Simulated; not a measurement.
**Simulated STM of Au(110)-(2x1)-La, longbridge site**

Wanted: filled- and empty-state images of Au(110)-(2x1)-La, longbridge site.

Method: plane-wave DFT, PBE, built-in PAW, in the first sound run; inputs show where later runs differ.

## Step 1: Starting point

The cell holds 11 atoms: 10 Au and 1 La. Cell: a = 4.080 Å, b = 5.770 Å, c = 25.611 Å, α = 90.0°, β = 90.0°, γ = 90.0°. Vacuum lies along c.

Coordinates:

```cif
data_structure
_symmetry_space_group_name_H-M 'P 1'
_symmetry_Int_Tables_number 1
_cell_length_a 4.0800
_cell_length_b 5.7700
_cell_length_c 25.6115
_cell_angle_alpha 90.000
_cell_angle_beta 90.000
_cell_angle_gamma 90.000
_cell_volume 602.93
loop_
_atom_site_label
_atom_site_type_symbol
_atom_site_fract_x
_atom_site_fract_y
_atom_site_fract_z
_atom_site_occupancy
Au1 Au 0.00000 0.00000 0.33188 1
Au2 Au 0.00000 0.50000 0.33188 1
Au3 Au 0.50000 0.25000 0.38821 1
Au4 Au 0.50000 0.75000 0.38821 1
Au5 Au 0.00000 0.00000 0.44453 1
Au6 Au 0.00000 0.50000 0.44453 1
Au7 Au 0.50000 0.25000 0.50085 1
Au8 Au 0.50000 0.75000 0.50085 1
Au9 Au 0.00000 0.00000 0.55717 1
Au10 Au 0.00000 0.50000 0.55717 1
La11 La 0.50000 0.00000 0.66812 1
```

## Step 2: Relaxing the slab

The structure is relaxed first, because levels and dipoles at a surface follow the positions of the outer atoms.

The input, input.yaml:

```yaml
crystal:
  lattice:
    - [4.08, 0.0, 0.0]
    - [0.0, 5.7699913345, 0.0]
    - [0.0, 0.0, 25.6114515225]
  atoms:
    - { symbol: Au, position: [0.0, 0.0, 0.3318827905] }
    - { symbol: Au, position: [0.0, 0.5, 0.3318827905] }
    - { symbol: Au, position: [0.5, 0.25, 0.3882051677] }
    - { symbol: Au, position: [0.5, 0.75, 0.3882051677] }
    - { symbol: Au, position: [0.0, 0.0, 0.4445275449] }
    - { symbol: Au, position: [0.0, 0.5, 0.4445275449] }
    - { symbol: Au, position: [0.5, 0.25, 0.5008499221] }
    - { symbol: Au, position: [0.5, 0.75, 0.5008499221] }
    - { symbol: Au, position: [0.0, 0.0, 0.5571722994] }
    - { symbol: Au, position: [0.0, 0.5, 0.5571722994] }
    - { symbol: La, position: [0.5, 0.0, 0.6681172095] }
kpoints:
  mp_grid: { grid: [7, 5, 1] }
hamiltonian:
  xc: pbe
scf:
  occupations: { method: fermi_dirac, width: 0.1 }
  convergence: { dr2_threshold: 1.0e-08 }
efield:
  axis: 3
  dipole_correction: true
  ramp_position: 0.97
  ramp_width: 0.06
relax:
  f_tol: 0.015
  max_steps: 90
  constraints: [{ sites: [0, 1, 2, 3] }]
output:
  write_potential: true
  write_density: true
  volumetric_format: npy
```

Run with:

```console
$ dft run input.yaml --threads 4 --pin off --max-ram 6144MiB --backend cpu --events-out ev --progress --plain --runs-dir out
```

Numbers of over 12 decimals in the logs are rounded to 6 here.

The program printed:

```text
Engine: dft, aarch64-unknown-linux-gnu
Pseudopotentials: kind: paw
Pseudopotential: Au, paw, valence charge 19, recommended cutoff 420 eV (normal), Au.paw
Pseudopotential: La, paw, valence charge 11, recommended cutoff 420 eV (normal), La.paw
Functional definition: PBE
  parameter kappa = 0.804
  parameter beta = 0.066725
  exchange = pbe_x(kappa = kappa, mu = beta*pi^2/3)
  correlation = pbe_c(beta = beta)
Crystal: 11 atoms, lattice volume = 602.934 Å³
Basis set: ecut = 420 eV, 11791 PW (Γ), exchange–correlation on 60×80×360 points (8 copies of the dense FFT grid, shifted against one another)
Bands: 121, of which v1, the nominal top of the filled ones, is band 101 counted from 1 (100 counted from 0)
Symmetry: 4 space group operations
Space group: Pmm2 (ITA 25), of the structure as read, at distance tolerance 8.4e-5 Å
k-points: 12 of 35
Non-local potential: Au, projectors of the file, l = 0: 3, l = 1: 2, l = 2: 2, l = 3: 1
Non-local potential: La, projectors of the file, l = 0: 3, l = 1: 2, l = 2: 2, l = 3: 3
PAW form: soft (Blöchl's): semilocal exchange-correlation on the pseudo side does not see the compensation charge
PAW one-centre angular grid: Au, 590 points (default); XC on 64 Gauss nodes
PAW one-centre angular grid: La, 590 points (default); XC on 64 Gauss nodes
Initial density: superposition of atomic densities (neutral atoms: chi_scale 0, normalization atom), corrected by the library's trained network
Initial wavefunctions: pseudopotential atomic-orbital guess
Functional: x = pbe(κ = 0.804, μ = 0.219515), c = pbe(β = 0.066725)
SCF iter   1: F=—  HF=-137740.243935 eV  |F-HF|=—  |Δ(HF+E_count)|=         —  Δρ=7.95e-3  dr2=5.60e0  ethr=1.77e-3  p=0.282 e·Å  D=8.46e-2 V/Å  ΔV_dip=-2.17 eV  dr2_dipole=2.09e0  V_vac-E_F(+/−)=2.61/4.78 eV  ⟨swp⟩=6.6  Hψ=5507  notcnv=0
efield: sawtooth ramp at fractional position 0.9700 (set: `efield.ramp_position`, or a place that a band, a saddle search or an elastic batch's reference lends), width 0.0600; the density the first Hamiltonian is built on has a dipole p = 0.282 e·Å; the dipole correction subtracts the counter field D = 8.46e-2 V/Å, which shifts the + side's vacuum level by -2.17 eV against the − side's; the planar-averaged density in the ramp window peaks in size at 2.4e-5 e/Å³
preconditioner: auto → LDOS  [metal: Δε(μ)=0.015 eV  Ē_g=5.827 eV  σ=0.100 eV  W_gap=0.04  n_scr=132 (ndim 8)  ℏωp=16.5 eV  f_vac=0.567  D(μ)=9.75/eV (n_scr^D=48)  β→1.0]
SCF iter   2: F=—  HF=-137740.131006 eV  |F-HF|=—  |Δ(HF+E_count)|=   1.13e-1  Δρ=3.67e-3  dr2=1.58e-1  ethr=1.77e-3  p=0.283 e·Å  D=8.50e-2 V/Å  ΔV_dip=-2.18 eV  dr2_dipole=1.49e-2  V_vac-E_F(+/−)=2.81/4.99 eV  ⟨swp⟩=2.1  Hψ=1798  notcnv=0  defer=4
SCF iter   3: F=—  HF=-137740.139714 eV  |F-HF|=—  |Δ(HF+E_count)|=   8.71e-3  Δρ=2.39e-3  dr2=1.11e-1  ethr=7.84e-5  p=0.272 e·Å  D=8.16e-2 V/Å  ΔV_dip=-2.09 eV  dr2_dipole=3.43e-2  V_vac-E_F(+/−)=2.78/4.86 eV  ⟨swp⟩=2.0  Hψ=2415  notcnv=0  defer=4
SCF iter   4: F=—  HF=-137740.130649 eV  |F-HF|=—  |Δ(HF+E_count)|=   9.06e-3  Δρ=8.38e-4  dr2=8.43e-3  ethr=5.50e-5  p=0.271 e·Å  D=8.13e-2 V/Å  ΔV_dip=-2.08 eV  dr2_dipole=1.57e-3  V_vac-E_F(+/−)=2.80/4.89 eV  ⟨swp⟩=2.0  Hψ=2385  notcnv=0  defer=4
SCF iter   5: F=—  HF=-137740.130560 eV  |F-HF|=—  |Δ(HF+E_count)|=   8.93e-5  Δρ=2.00e-4  dr2=3.64e-4  ethr=4.19e-6  p=0.270 e·Å  D=8.09e-2 V/Å  ΔV_dip=-2.07 eV  dr2_dipole=6.95e-6  V_vac-E_F(+/−)=2.81/4.88 eV  ⟨swp⟩=2.0  Hψ=2089  notcnv=0  defer=4
SCF iter   6: F=—  HF=-137740.130681 eV  |F-HF|=—  |Δ(HF+E_count)|=   1.21e-4  Δρ=8.80e-5  dr2=1.12e-4  ethr=1.81e-7  p=0.270 e·Å  D=8.10e-2 V/Å  ΔV_dip=-2.07 eV  dr2_dipole=5.54e-6  V_vac-E_F(+/−)=2.80/4.88 eV  ⟨swp⟩=2.0  Hψ=2268  notcnv=0  defer=4
SCF iter   7: F=—  HF=-137740.130711 eV  |F-HF|=—  |Δ(HF+E_count)|=   3.00e-5  Δρ=3.73e-5  dr2=2.09e-5  ethr=5.56e-8  p=0.270 e·Å  D=8.10e-2 V/Å  ΔV_dip=-2.07 eV  dr2_dipole=4.48e-8  V_vac-E_F(+/−)=2.80/4.88 eV  ⟨swp⟩=2.0  Hψ=2272  notcnv=0  defer=4
SCF iter   8: F=—  HF=-137740.130705 eV  |F-HF|=—  |Δ(HF+E_count)|=   6.51e-6  Δρ=2.00e-5  dr2=5.02e-6  ethr=1.04e-8  p=0.270 e·Å  D=8.11e-2 V/Å  ΔV_dip=-2.08 eV  dr2_dipole=1.88e-7  V_vac-E_F(+/−)=2.80/4.88 eV  ⟨swp⟩=2.0  Hψ=2232  notcnv=0  defer=4
SCF iter   9: F=—  HF=-137740.130764 eV  |F-HF|=—  |Δ(HF+E_count)|=   5.96e-5  Δρ=7.41e-6  dr2=6.68e-7  ethr=2.50e-9  p=0.270 e·Å  D=8.11e-2 V/Å  ΔV_dip=-2.08 eV  dr2_dipole=8.16e-9  V_vac-E_F(+/−)=2.80/4.88 eV  ⟨swp⟩=2.0  Hψ=2219  notcnv=0  defer=4
SCF iter  10: F=—  HF=-137740.130765 eV  |F-HF|=—  |Δ(HF+E_count)|=   3.89e-7  Δρ=4.40e-6  dr2=2.42e-7  ethr=3.32e-10  p=0.270 e·Å  D=8.11e-2 V/Å  ΔV_dip=-2.08 eV  dr2_dipole=2.87e-9  V_vac-E_F(+/−)=2.80/4.88 eV  ⟨swp⟩=2.4  Hψ=2284  notcnv=0  defer=4
SCF iter  11: F=—  HF=-137740.130765 eV  |F-HF|=—  |Δ(HF+E_count)|=   6.68e-8  Δρ=1.21e-6  dr2=1.41e-8  ethr=1.20e-10  p=0.270 e·Å  D=8.11e-2 V/Å  ΔV_dip=-2.08 eV  dr2_dipole=3.95e-10  V_vac-E_F(+/−)=2.80/4.88 eV  ⟨swp⟩=2.0  Hψ=2262  notcnv=0  defer=4
SCF iter  12: F=-137740.130765 eV  HF=-137740.130765 eV  |F-HF|=2.44e-9  |Δ(HF+E_count)|=   2.88e-8  Δρ=7.42e-7  dr2=4.98e-9  ethr=4.98e-12  p=0.270 e·Å  D=8.11e-2 V/Å  ΔV_dip=-2.08 eV  dr2_dipole=2.54e-11  V_vac-E_F(+/−)=2.80/4.88 eV  ⟨swp⟩=9.6  Hψ=9738  notcnv=0
SCF 1 converged in 12 iterations: F = -137740.130765 eV  dr2 = 4.98e-9
  greatest PAW one-centre occupation: 1.000 electrons in one spin orbital (limit 2), on the Au atom at site 8 (counted from 0), in its partial waves of l = 0
relax step   1: F+E_penalty+E_count = -137740.13076487 eV  Δ(F+E_penalty+E_count) = +0.000e0 eV  max|allowed force component| = 1.736e0 eV/Å  Δτ_max = 0.0000 Å  (12 SCF iters, accepted)
Initial density: handed on by an earlier stage of this run
Initial wavefunctions: those handed on with the density
iter 1 solved again at ethr=1.43e-4 eV; its pass at ethr=3.10e-3 eV (dr2=2.88e-1 eV) is discarded
SCF iter   1: F=—  HF=-137740.809582 eV  |F-HF|=—  |Δ(HF+E_count)|=         —  Δρ=4.39e-3  dr2=2.81e-1  ethr=1.43e-4  p=0.270 e·Å  D=8.11e-2 V/Å  ΔV_dip=-2.08 eV  dr2_dipole=8.06e-2  V_vac-E_F(+/−)=2.80/4.88 eV  ⟨swp⟩=1.1  Hψ=5454  notcnv=0  defer=3
[...]
relax step   5: F+E_penalty+E_count = -137741.72577401 eV  Δ(F+E_penalty+E_count) = -1.601e-1 eV  max|allowed force component| = 5.876e-1 eV/Å  Δτ_max = 0.1948 Å  (11 SCF iters, accepted)
relax step   6: F+E_penalty+E_count = -137741.84278971 eV  Δ(F+E_penalty+E_count) = -1.170e-1 eV  max|allowed force component| = 5.623e-1 eV/Å  Δτ_max = 0.2000 Å  (11 SCF iters, accepted)
relax step   7: F+E_penalty+E_count = -137741.93837542 eV  Δ(F+E_penalty+E_count) = -9.559e-2 eV  max|allowed force component| = 3.276e-1 eV/Å  Δτ_max = 0.1948 Å  (11 SCF iters, accepted)
relax step   8: F+E_penalty+E_count = -137742.00006733 eV  Δ(F+E_penalty+E_count) = -6.169e-2 eV  max|allowed force component| = 2.690e-1 eV/Å  Δτ_max = 0.2000 Å  (10 SCF iters, accepted)
relax step   9: F+E_penalty+E_count = -137742.04658804 eV  Δ(F+E_penalty+E_count) = -4.652e-2 eV  max|allowed force component| = 1.893e-1 eV/Å  Δτ_max = 0.2000 Å  (10 SCF iters, accepted)
relax step  10: F+E_penalty+E_count = -137742.07538048 eV  Δ(F+E_penalty+E_count) = -2.879e-2 eV  max|allowed force component| = 9.307e-2 eV/Å  Δτ_max = 0.2000 Å  (10 SCF iters, accepted)
relax step  11: F+E_penalty+E_count = -137742.08617083 eV  Δ(F+E_penalty+E_count) = -1.079e-2 eV  max|allowed force component| = 3.209e-2 eV/Å  Δτ_max = 0.2000 Å  (9 SCF iters, accepted)
relax step  12: F+E_penalty+E_count = -137742.08655541 eV  Δ(F+E_penalty+E_count) = -3.846e-4 eV  max|allowed force component| = 2.791e-2 eV/Å  Δτ_max = 0.0239 Å  (8 SCF iters, accepted)
SCF iter   1: F=—  HF=-137742.086790 eV  |F-HF|=—  |Δ(HF+E_count)|=         —  Δρ=2.66e-4  dr2=4.12e-4  ethr=1.89e-6  p=0.307 e·Å  D=9.21e-2 V/Å  ΔV_dip=-2.36 eV  dr2_dipole=2.75e-7  V_vac-E_F(+/−)=2.62/4.98 eV  ⟨swp⟩=3.0  Hψ=2752  notcnv=0  defer=13
efield: sawtooth ramp at fractional position 0.9700 (set: `efield.ramp_position`, or a place that a band, a saddle search or an elastic batch's reference lends), width 0.0600; the density the first Hamiltonian is built on has a dipole p = 0.307 e·Å; the dipole correction subtracts the counter field D = 9.21e-2 V/Å, which shifts the + side's vacuum level by -2.36 eV against the − side's; the planar-averaged density in the ramp window peaks in size at 4.8e-6 e/Å³
preconditioner: auto → LDOS  [metal: Δε(μ)=0.068 eV  Ē_g=6.330 eV  σ=0.100 eV  W_gap=0.17  n_scr=132 (ndim 8)  ℏωp=16.5 eV  f_vac=0.576  D(μ)=4.34/eV (n_scr^D=14)  β→1.0]
SCF iter   2: F=—  HF=-137742.086768 eV  |F-HF|=—  |Δ(HF+E_count)|=   2.18e-5  Δρ=1.35e-4  dr2=2.93e-4  ethr=2.05e-7  p=0.306 e·Å  D=9.19e-2 V/Å  ΔV_dip=-2.35 eV  dr2_dipole=5.41e-6  V_vac-E_F(+/−)=2.63/4.98 eV  ⟨swp⟩=2.0  Hψ=2774  notcnv=0  defer=13
SCF iter   3: F=—  HF=-137742.086719 eV  |F-HF|=—  |Δ(HF+E_count)|=   4.95e-5  Δρ=3.96e-5  dr2=2.18e-5  ethr=1.46e-7  p=0.306 e·Å  D=9.17e-2 V/Å  ΔV_dip=-2.35 eV  dr2_dipole=2.28e-6  V_vac-E_F(+/−)=2.63/4.98 eV  ⟨swp⟩=2.0  Hψ=2520  notcnv=0  defer=13
SCF iter   4: F=—  HF=-137742.086667 eV  |F-HF|=—  |Δ(HF+E_count)|=   5.22e-5  Δρ=1.86e-5  dr2=4.37e-6  ethr=1.08e-8  p=0.306 e·Å  D=9.17e-2 V/Å  ΔV_dip=-2.35 eV  dr2_dipole=4.86e-9  V_vac-E_F(+/−)=2.63/4.98 eV  ⟨swp⟩=2.6  Hψ=2262  notcnv=0  defer=13
SCF iter   5: F=—  HF=-137742.086769 eV  |F-HF|=—  |Δ(HF+E_count)|=   1.02e-4  Δρ=4.81e-6  dr2=3.31e-7  ethr=2.17e-9  p=0.305 e·Å  D=9.17e-2 V/Å  ΔV_dip=-2.35 eV  dr2_dipole=6.37e-9  V_vac-E_F(+/−)=2.63/4.98 eV  ⟨swp⟩=2.1  Hψ=2225  notcnv=0  defer=13
SCF iter   6: F=—  HF=-137742.086769 eV  |F-HF|=—  |Δ(HF+E_count)|=   2.16e-8  Δρ=1.61e-6  dr2=3.96e-8  ethr=1.65e-10  p=0.305 e·Å  D=9.17e-2 V/Å  ΔV_dip=-2.35 eV  dr2_dipole=1.68e-9  V_vac-E_F(+/−)=2.63/4.98 eV  ⟨swp⟩=2.2  Hψ=2224  notcnv=0  defer=13
SCF iter   7: F=-137742.086769 eV  HF=-137742.086769 eV  |F-HF|=4.69e-9  |Δ(HF+E_count)|=   1.59e-8  Δρ=5.50e-7  dr2=2.73e-9  ethr=4.98e-12  p=0.305 e·Å  D=9.16e-2 V/Å  ΔV_dip=-2.35 eV  dr2_dipole=2.11e-11  V_vac-E_F(+/−)=2.63/4.98 eV  ⟨swp⟩=9.4  Hψ=9926  notcnv=0
SCF 13 converged in 7 iterations: F = -137742.086769 eV  dr2 = 2.73e-9
relax step  13: F+E_penalty+E_count = -137742.08676882 eV  Δ(F+E_penalty+E_count) = -2.134e-4 eV  max|allowed force component| = 1.782e-3 eV/Å  Δτ_max = 0.0076 Å  (7 SCF iters, accepted)
NSCF: frozen V_eff on 12 k-points
the band table was solved once a step of the walk had ended and its energy, with any forces and stress, was formed, with the checks that follow a solve (6562 applications of the Hamiltonian). They found nothing against the state; the energy, forces and stress were not computed again (output.eigenvalues in the input reference)
SCF converged after 7 iterations
Free energy (F): -137742.086769 eV
Harris-Foulkes:  -137742.086769 eV  (|F-HF|=4.69e-9)
Internal energy: -137741.940735 eV  (E = F + TS)
E sigma→0 (E₀):  -137742.013752 eV
Entropy (-TS):   -0.146034 eV (-13.276 meV/atom)
Fermi energy:    3.984016 eV
Dipole field:    D = 0.091644 V/Å  (p = 0.305359 e·Å, saw-weighted, corrected)
Work function:   Φ+ = 2.6341 eV   Φ− = 4.9813 eV
Levels:          The Fermi level and band energies are counted from a zero that moves with the ramp; work functions are not
--- Per-component energies (eV) ---
  E_band       = -5287.295641
  E_kinetic    = 6230.640821
  E_local      = -308484.732762  (includes V_loc(G=0)·N_el)
  E_nonlocal   = 836.194365
  E_hartree    = 151342.393530
  E_xc         = -2411.352593
  E_vxc        = -2888.167471  (∫ρ·V_xc dr)
  E_paw        = -102484.618407  (= ΣΔE_a)
  E_vpaw       = -3683.149690  (= ΣTr[D̂ρ^β])
  E_aug_tail   = 0.014412  (compensation charges beyond the density's cutoff)
  E_efield     = 0.013992  (sawtooth field / dipole correction)
  E_vefield    = 17.110328  (∫n·V_field dr)
  E_ewald      = 117229.505909
  E_smearing   = -0.146034  (= −TS)
  E_closure    = 0.000000  (closes the sum)
  Σ components = -137742.086769   (vs F -137742.086769, Δ=0.00e0)
--- Forces (eV/Å), atoms counted from 1 ---
  atom   1  Au     0.00000000     0.00000000     0.18169423
  atom   2  Au     0.00000000    -0.00000000     0.25079236
  atom   3  Au    -0.00000000     0.19762574    -0.21755726
  atom   4  Au     0.00000000    -0.19762574    -0.21755726
  atom   5  Au     0.00000000     0.00000000    -0.00068842
  atom   6  Au    -0.00000000     0.00000000    -0.00070546
  atom   7  Au     0.00000000     0.00030348     0.00178234
  atom   8  Au    -0.00000000    -0.00030348     0.00178234
  atom   9  Au    -0.00000000     0.00000000    -0.00037926
  atom  10  Au    -0.00000000     0.00000000     0.00058941
  atom  11  La     0.00000000     0.00000000     0.00023368
  max |Σ_I F_I| component: 1.33e-5 eV/Å
--- Band table (eV; the first three rows and the last of 12) ---
  k-point 0: bands = [... 97 lower, 2.7193, 3.7501, 4.1033, 4.3093, 4.6055, 4.6431, 4.6783, 4.8783, ... 16 higher]
  k-point 1: bands = [... 97 lower, 2.3993, 2.7073, 3.0899, 3.6847, 4.5780, 4.7505, 4.8894, 4.9605, ... 16 higher]
  k-point 2: bands = [... 97 lower, 2.2323, 2.3467, 2.5425, 3.4298, 4.3201, 4.8441, 4.9343, 4.9480, ... 16 higher]
  k-point 11: bands = [... 97 lower, 2.7120, 2.9871, 3.4634, 3.8186, 4.1330, 4.3635, 4.8360, 4.9378, ... 16 higher]
--- Relaxed structure (13 steps of the walk, 13 accepted, 0 SCFs on fresh bases) ---
  F+E_penalty+E_count = -137742.08676882 eV   max|allowed force component| = 1.782e-3 eV/Å
  atoms:
    - { symbol: Au, position: [0.0, 0.0, 0.3318827905] }
    - { symbol: Au, position: [0.0, 0.500000, 0.3318827905] }
    - { symbol: Au, position: [0.5, 0.250000, 0.3882051677] }
    - { symbol: Au, position: [0.5, 0.750000, 0.3882051677] }
    - { symbol: Au, position: [0, 0, 0.446439] }
    - { symbol: Au, position: [0, 0.500000, 0.452255] }
    - { symbol: Au, position: [0.5, 0.260331, 0.510685] }
    - { symbol: Au, position: [0.5, 0.739669, 0.510685] }
    - { symbol: Au, position: [0, 0, 0.557600] }
    - { symbol: Au, position: [0, 0.500000, 0.620660] }
    - { symbol: La, position: [0.5, 0, 0.635504] }
```

Elapsed: 7.4 min, on 4 threads of Arm Neoverse V1, shared host; peak memory 1.9 GiB; 29 min of CPU time.

Step by step:

```csv
step,energy less that of the first step (eV),largest force component (eV/Å)
1,0.0000,1.7360
2,-0.6461,1.7824
3,-1.1154,1.5139
4,-1.4349,0.7250
5,-1.5950,0.5876
6,-1.7120,0.5623
7,-1.8076,0.3276
8,-1.8693,0.2690
9,-1.9158,0.1893
10,-1.9446,0.0931
11,-1.9554,0.0321
12,-1.9558,0.0279
13,-1.9560,0.0018
```

Forces are held to the 4 operations that the run works with; a distortion that breaks them can't arise in this run.

The atoms that moved most (Å):

```csv
atom,dx,dy,dz,length
Au10,0.000,0.000,1.626,1.626
La11,0.000,0.000,-0.835,0.835
Au7,0.000,0.060,0.252,0.259
Au8,0.000,-0.060,0.252,0.259
Au6,0.000,0.000,0.198,0.198
Au5,0.000,0.000,0.049,0.049
Au9,0.000,0.000,0.011,0.011
```

This step gave:

* energy at zero smearing: -137742.0138 eV
* work function, upper face: 2.634 eV
* work function, lower face: 4.981 eV
* dipole along the normal: 0.3054 e·Å
* step between the vacuum levels: -2.347 eV

The relaxation took 13 steps and lowered the energy by 2.0 eV; the largest force on the free atoms ends at 0.0018 eV/Å.

The work function of the upper face is 2.63 eV.

(Part 1 of 3 ends here.)

[Logs are printed without paths, hosts, clocks, repeated set-up lines and the standing remarks that a program may print on its own settings, such as how far it seeks lower states.]

[Hosts, paths, dates, database ids (printed as entryN), source tags and the programs' standing remarks are cut or masked in the printed files.]
